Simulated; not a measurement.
# Quasiparticle gap of TeWS (2H monolayer (Janus)), part 2 of 2

Aim: the quasiparticle gap of TeWS (2H monolayer (Janus)), starting from HSE06.

HSE06, then G0W0 on it, plane waves, PAW. Known limits of the many-body steps: finite bands, screening cutoff and k mesh; no spin-orbit coupling in G0W0.

So far. Step 2 (The starting point: HSE06): Over mesh and listed points the gap is 1.851 eV, from k = Γ to k = (0.200, 0.200, 0.000). The least direct gap found is 2.172 eV, at k = (0.333, 0.333, 0.000). On the 6×6×1 mesh alone the same run gives 1.888 eV, so that mesh misses an edge of HSE06: 1.888 − 1.851 = +0.037 eV.

In doubt: masses and optical values from hybrid runs of this build are listed as unsure (step 3), which bears on the screening that GW takes from such a start.

### 3. One-shot GW

G0W0 replaces the xc potential by a self-energy built once from the orbitals of the start. Levels are corrected in the window of bands that the input names, at points of the mesh.

This step: G0W0 on HSE06, plane waves, PAW; PAW set soft_1.

Input file input.yaml:

```yaml
crystal:
  lattice:
    - [3.3167093228, 0.0, 0.0]
    - [-1.6583546614, 2.8723545305, 0.0]
    - [0.0, 0.0, 30.0]
  atoms:
    - { symbol: W, position: [0.3333333333, 0.6666666667, 0.5071411286] }
    - { symbol: S, position: [0.6666666667, 0.3333333333, 0.5563709437] }
    - { symbol: Te, position: [0.6666666667, 0.3333333333, 0.4436290563] }
  periodic: [true, true, false]
kpoints:
  mp_grid: { grid: [6, 6, 1] }
hamiltonian:
  xc: hse06
  pseudopotentials: { kind: paw, paw: { folder: soft_1 } }
scf:
  occupations: { method: fixed }
gw:
  n_empty_bands: 257
  ecut_chi: 54.0
  qp_bands: [v2, c2]
  qp_kpoints: band_edges
  screening: { model: contour_deformation }
```

On the command line:

```
$ dft run input.yaml --threads 4 --pin off --max-ram 17510MiB --backend cpu --events-out ev --progress --plain --runs-dir out
```

Numbers of over 12 decimals in the logs are rounded to 6 here.

The program printed:

```text
[...]
Crystal: 3 atoms, lattice volume = 285.803 Å³
Basis set: ecut = 420 eV, 5657 PW (Γ)
Bands: 22, of which v1, the nominal top of the filled ones, is band 18 counted from 1 (17 counted from 0)
Symmetry: 6 space group operations
[...]
k-points: 7 of 36 (time reversal used)
[...]
SCF iter   9: F=-18269.119060 eV  HF=-18269.119097 eV  |F-HF|=3.76e-5  |Δ(HF+E_count)|=   6.98e-5  Δρ=1.90e-4  dr2=1.93e-4  ethr=2.57e-6  ⟨swp⟩=2.3  Hψ=346  notcnv=0
SCF 1 stopped early in 9 iterations: F = -18269.119060 eV  dr2 = 1.93e-4
[...]
Frozen-core exchange: fock
SCF iter   1: F=—  HF=-18274.997814 eV  |F-HF|=—  |Δ(HF+E_count)|=         —  Δρ=3.15e-3  dr2=5.33e-2  ethr=5.36e-6  ⟨swp⟩=8.6  Hψ=763  notcnv=0
[...]
SCF iter   8: F=-18274.992355 eV  HF=-18274.992356 eV  |F-HF|=5.59e-7  |Δ(HF+E_count)|=   7.43e-6  Δρ=1.23e-5  dr2=3.99e-6  ethr=1.54e-7  ⟨swp⟩=4.0  Hψ=396  notcnv=0  defer=1
SCF 2 stopped early in 8 iterations: F = -18274.992355 eV  dr2 = 3.99e-6
[...]
hybrid outer 1: dexx = +7.829e-3 eV, tail = 3.34e-5 eV
[...]
Frozen-core exchange: fock
SCF iter   1: F=—  HF=-18274.992378 eV  |F-HF|=—  |Δ(HF+E_count)|=         —  Δρ=2.49e-5  dr2=8.85e-7  ethr=4.64e-7  ⟨swp⟩=3.4  Hψ=361  notcnv=0
[...]
SCF iter   3: F=-18274.992378 eV  HF=-18274.992378 eV  |F-HF|=2.96e-8  |Δ(HF+E_count)|=   2.82e-8  Δρ=3.33e-6  dr2=8.73e-8  ethr=4.52e-10  ⟨swp⟩=4.4  Hψ=473  notcnv=0  defer=1
SCF 3 converged in 3 iterations: F = -18274.992378 eV  dr2 = 8.73e-8
[...]
NSCF: frozen V_eff on 7 k-points
Exchange-term sweep: 0 of 7 (spin, k) points
Exchange-term sweep: 1 of 7 (spin, k) points
Exchange-term sweep: 2 of 7 (spin, k) points
Exchange-term sweep: 3 of 7 (spin, k) points
Exchange-term sweep: 4 of 7 (spin, k) points
Exchange-term sweep: 5 of 7 (spin, k) points
Exchange-term sweep: 6 of 7 (spin, k) points
Exchange-term sweep: 7 of 7 (spin, k) points
G₀W₀ screening: q 1/7
[... further progress lines ...]
[...]
Free energy (F): -18274.992378 eV
Frozen-core exchange: fock
[...]
Internal energy: -18274.992378 eV  (E = F + TS)
E sigma→0 (E₀):  -18274.992378 eV
Fermi energy:    -5.414283 eV
[...]
--- Band table (eV; the first three rows and the last of 7) ---
  k-point 0: bands = [... 14 lower, -8.5636, -6.4000, -6.4000, -5.4143, -1.9281, -1.9281]
  k-point 1: bands = [... 14 lower, -8.5173, -7.1959, -6.6982, -5.7535, -2.7287, -1.9861]
  k-point 2: bands = [... 14 lower, -8.8534, -7.9049, -6.6614, -6.4676, -3.2231, -2.5599]
  k-point 6: bands = [... 14 lower, -9.6110, -9.3917, -7.9684, -5.6769, -3.5045, -2.3159]
  the weakly bound empty levels are not read free of the cell's end (exact_exchange)
  guard bands above this table: 2 of the run's 22 bands. The solve was not asked for them (output.publish_guard_bands: true or output.eigenvalues: true publishes all)
--- G₀W₀: contour deformation, 6 samples at zero and on the imaginary axis and 2 off it, 36 q-points, 257 empty bands' worth ---
  eigenvalues of the whole cell's RPA ε∞ on this k-mesh (on a slab, of 1 + 4πα/V) = 1.1784, 3.6911, 3.6911; static W/v taken at q = 0 is 0.475953
  gw.qp_kpoints: band_edges: 7 of 7 stored k-points solved, in 1 pass; an edge of the gap read off the rows below is read off those points alone
    ik  band        ε_KS         Σx   Σc(E_QP)       V_xc       Z   E_QP_lin       E_QP  E_QP is
     0    17     -6.4000   -19.6617     1.1213   -18.8298  0.7584    -6.1120    -6.1105  root
     0    18     -5.4143   -17.7189     0.9172   -16.9329  0.7590    -5.2834    -5.2831  root
     0    19     -1.9281   -13.5812    -3.5673   -17.7176  0.7527    -1.3504    -1.3590  root
     0    20     -1.9281   -13.5812    -3.5673   -17.7176  0.7527    -1.3504    -1.3590  root
     1    17     -6.6982   -19.2557     1.2298   -18.2984  0.7562    -6.4272    -6.4257  root
     1    18     -5.7535   -18.3471     1.1394   -17.4015  0.7549    -5.5604    -5.5598  root
     1    19     -2.7287   -12.2200    -3.2227   -15.9552  0.7701    -2.2101    -2.2162  root
     1    20     -1.9861   -13.6859    -3.4689   -17.7052  0.7496    -1.4278    -1.4357  root
     2    17     -6.6614   -18.1251     1.4459   -16.8893  0.7455    -6.4523    -6.4513  root
     2    18     -6.4676   -18.3946     1.3301   -17.2832  0.7652    -6.2498    -6.2489  root
     2    19     -3.2231   -12.7983    -3.3381   -16.6396  0.7650    -2.7144    -2.7200  root
     2    20     -2.5599   -14.7174    -3.5494   -18.8302  0.7514    -1.9885    -1.9966  root
     3    17     -6.5492   -17.6255     1.4405   -16.3488  0.7531    -6.3860    -6.3854  root
     3    18     -6.2177   -17.6662     1.3834   -16.4642  0.7726    -6.0369    -6.0363  root
     3    19     -2.6521   -12.1379    -3.6070   -16.1817  0.7592    -2.2104    -2.2153  root
     3    20     -2.4679   -16.0983    -3.9148   -20.5802  0.7409    -1.8920    -1.9009  root
     4    17     -7.3480   -17.6812     1.5942   -16.2376  0.7581    -7.1980    -7.1975  root
     4    18     -5.9991   -18.7001     1.2198   -17.7072  0.7559    -5.7731    -5.7722  root
     4    19     -3.5260   -12.9022    -3.0761   -16.5147  0.7696    -2.9839    -2.9897  root
     4    20     -2.5178   -13.7857    -3.6410   -17.9477  0.7540    -1.9896    -1.9967  root
     5    17     -7.7610   -18.1379     2.1057   -16.1945  0.7492    -7.5994    -7.5987  root
     5    18     -5.9797   -17.9347     0.9510   -17.1640  0.7589    -5.8000    -5.7994  root
     5    19     -3.1366   -13.5127    -3.3065   -17.3380  0.7607    -2.6119    -2.6179  root
     5    20     -2.2459   -15.4005    -3.9646   -19.9019  0.7396    -1.6995    -1.7092  root
     6    17     -7.9684   -18.7519     2.2051   -16.7507  0.7417    -7.7654    -7.7645  root
     6    18     -5.6769   -17.7393     0.5449   -17.3462  0.7607    -5.5254    -5.5250  root
     6    19     -3.5045   -15.0772    -3.3023   -18.9770  0.7556    -2.8997    -2.9071  root
     6    20     -2.3159   -12.7007    -3.5195   -16.7169  0.7617    -1.8131    -1.8193  root
```

Run time: 3.4 min. Hardware: 4 threads of Arm Neoverse V2, shared host; peak memory 4 GiB.

Numbers from this step:

```
bands summed                                    : 275
plane waves in the screening matrix             : 209
q-points in the mesh                            : 36
G0W0 gap over the corrected points              : 2.293 eV
k of the valence top                            : 0, 0, 0
k of the conduction bottom                      : 0.1667, 0.1667, 0
starting gap on the mesh                        : 1.888 eV
Z at the valence top                            : 0.7590
Z at the conduction bottom                      : 0.7696
least direct G0W0 gap over the corrected points : 2.618 eV
```

Over all 7 irreducible mesh points the G0W0 gap is 2.293 eV, from k = Γ to k = (0.167, 0.167, 0.000). The HSE06 gap of this run on the mesh is 1.888 eV. The two states that bound the G0W0 gap lie that far apart at the start, so the correction of the gap is 2.293 − 1.888 = +0.405 eV.

Labels follow the order of the start: v1 is the top filled band, c1 the lowest empty one; levels that stay degenerate share a row, the window can cut a multiplet, doubted levels are not marked in this list, bands outside the window were not corrected, and the list may be a part of the corrected levels. The levels before and after the correction (eV, zero at the valence-band top of each column):

```tsv
	conduction bottom	valence top
HSE06	1.89	0.00
G0W0	2.29	0.00
```

```tsv
	level	occupation	energy (eV)
HSE06	Γ v2	2	-0.986
HSE06	Γ v1	2	0.000
HSE06	Γ c1-c2	0	3.486
HSE06	(0.167 0.167 0) v2	2	-1.934
HSE06	(0.167 0.167 0) v1	2	-0.585
HSE06	(0.167 0.167 0) c1	0	1.888
HSE06	(0.167 0.167 0) c2	0	2.897
G0W0	Γ v2	2	-0.827
G0W0	Γ v1	2	0.000
G0W0	Γ c1-c2	0	3.924
G0W0	(0.167 0.167 0) v2	2	-1.914
G0W0	(0.167 0.167 0) v1	2	-0.489
G0W0	(0.167 0.167 0) c1	0	2.293
G0W0	(0.167 0.167 0) c2	0	3.286
```

The parts of the quasiparticle energy for the two states that bound the G0W0 gap, in eV on the run's own scale (QP = start + Σx + Σc − Vxc, with Σc at the quasiparticle energy):

```tsv
edge	k	band	start	Σx	Σc	Vxc	Z	QP
valence top	Γ	18	−5.414	−17.719	0.917	−16.933	0.759	−5.283
conduction bottom	(0.167, 0.167, 0.000)	19	−3.526	−12.902	−3.076	−16.515	0.770	−2.990
```

For a hybrid start, Vxc holds its share of exact exchange.

### 4. The runs together

Each gap is the least one over the points named; times are wall times on shared hosts, not benchmarks. A G0W0 time includes the run's own self-consistent start. Runs with listed points see these and the mesh alone, so an edge that moves elsewhere is missed.

```tsv
level	mesh	files, cutoff	bands summed, screening	points	gap (eV)	valence top	conduction bottom	least direct gap (eV)	time
HSE06	6×6×1	soft_1 PAW, 420 eV	-	mesh and listed points	1.851	Γ	(0.200, 0.200, 0.000)	2.172	52 s
G0W0@HSE06	6×6×1	soft_1 PAW, 420 eV	275, 54 eV	all 7 irreducible mesh points	2.293	Γ	(0.167, 0.167, 0.000)	2.618	3.4 min
```

### 5. Summary of results

```
HSE06 gap over mesh and listed points             : 1.851 eV, from k = Γ to k = (0.200, 0.200, 0.000)
G0W0@HSE06 gap over all 7 irreducible mesh points : 2.293 eV, from k = Γ to k = (0.167, 0.167, 0.000)
GW settings                                       : 6×6×1 mesh, 257 empty bands, screening to 54 eV, PAW set soft_1 files
known limits                                      : finite bands, screening cutoff and k mesh; no spin-orbit coupling in G0W0
```

What this shows: Over all 7 irreducible mesh points the G0W0 gap is 2.293 eV, from k = Γ to k = (0.167, 0.167, 0.000). The HSE06 gap of this run on the mesh is 1.888 eV. The two states that bound the G0W0 gap lie that far apart at the start, so the correction of the gap is 2.293 − 1.888 = +0.405 eV. The valence state moves by −5.283 − (−5.414) = +0.131 eV and the conduction state by −2.990 − (−3.526) = +0.536 eV, on the run's own scale; how far single levels stand from their limit in bands is not shown. Over mesh and listed points, HSE06 puts the conduction bottom at k = (0.200, 0.200, 0.000), where no G0W0 correction was computed. The G0W0 gap over the whole zone is therefore not known from this run; at its settings it can only be equal to or under the 2.293 eV found, and no correction is carried over from another point. For the start itself the gap is 1.851 eV over mesh and listed points and 1.888 eV on the mesh of the G0W0 run. No second run with other bands and screening cutoff is shown, so the distance to the basis limit is not known. On another start, G0W0@PBEsol runs of this series (6×6×1 mesh, soft_1 PAW; not shown as steps) give 2.070 eV with 109 bands and 27 eV, 2.069 eV with 275 bands and 54 eV, 2.074 eV with 572 bands and 90 eV and 2.086 eV with 1035 bands and 135 eV. G0W0 on other starts in this series, not shown as steps and not all at these settings: 2.069 eV on PBEsol (6×6×1, soft_1 PAW, 275 bands, 54 eV). Two runs of this series at another level, not shown as steps, test spin-orbit coupling. PBEsol+SOC against PBEsol: 1.208 − 1.341 = −0.133 eV. The runs also differ in mesh (6×6×1 and 9×9×1), and the valence top lies at another k point, so how much of this comes from spin-orbit coupling alone is not known. What spin-orbit coupling does to the G0W0 levels was not computed, so no sum with the G0W0 gap is formed. The G0W0 runs are scalar-relativistic. No pair of G0W0 runs that differ in the mesh alone is shown (6×6×1 is a supercell whose nearest images lie 20 Å apart), so the error from the mesh is not known here. G0W0 is shown with one set of atomic data (soft_1 PAW), so the error from the files is not known here.

[Paths, hosts, dates, memory and timing lines, banners, echoed tables and standing remarks are left out of the program output.]

[Logs are printed without paths, hosts, clocks, repeated set-up lines and the standing remarks that a program may print on its own settings, such as how far it seeks lower states.]

[Runs of the session that timed out or met a known fault of the program may be left out.]

[Cells called generated may have been cut or substituted from an entry of the Crystallography Open Database or the Materials Project.]

[Hosts, paths, dates, database ids (printed as entryN), source tags and the programs' standing remarks are cut or masked in the printed files.]
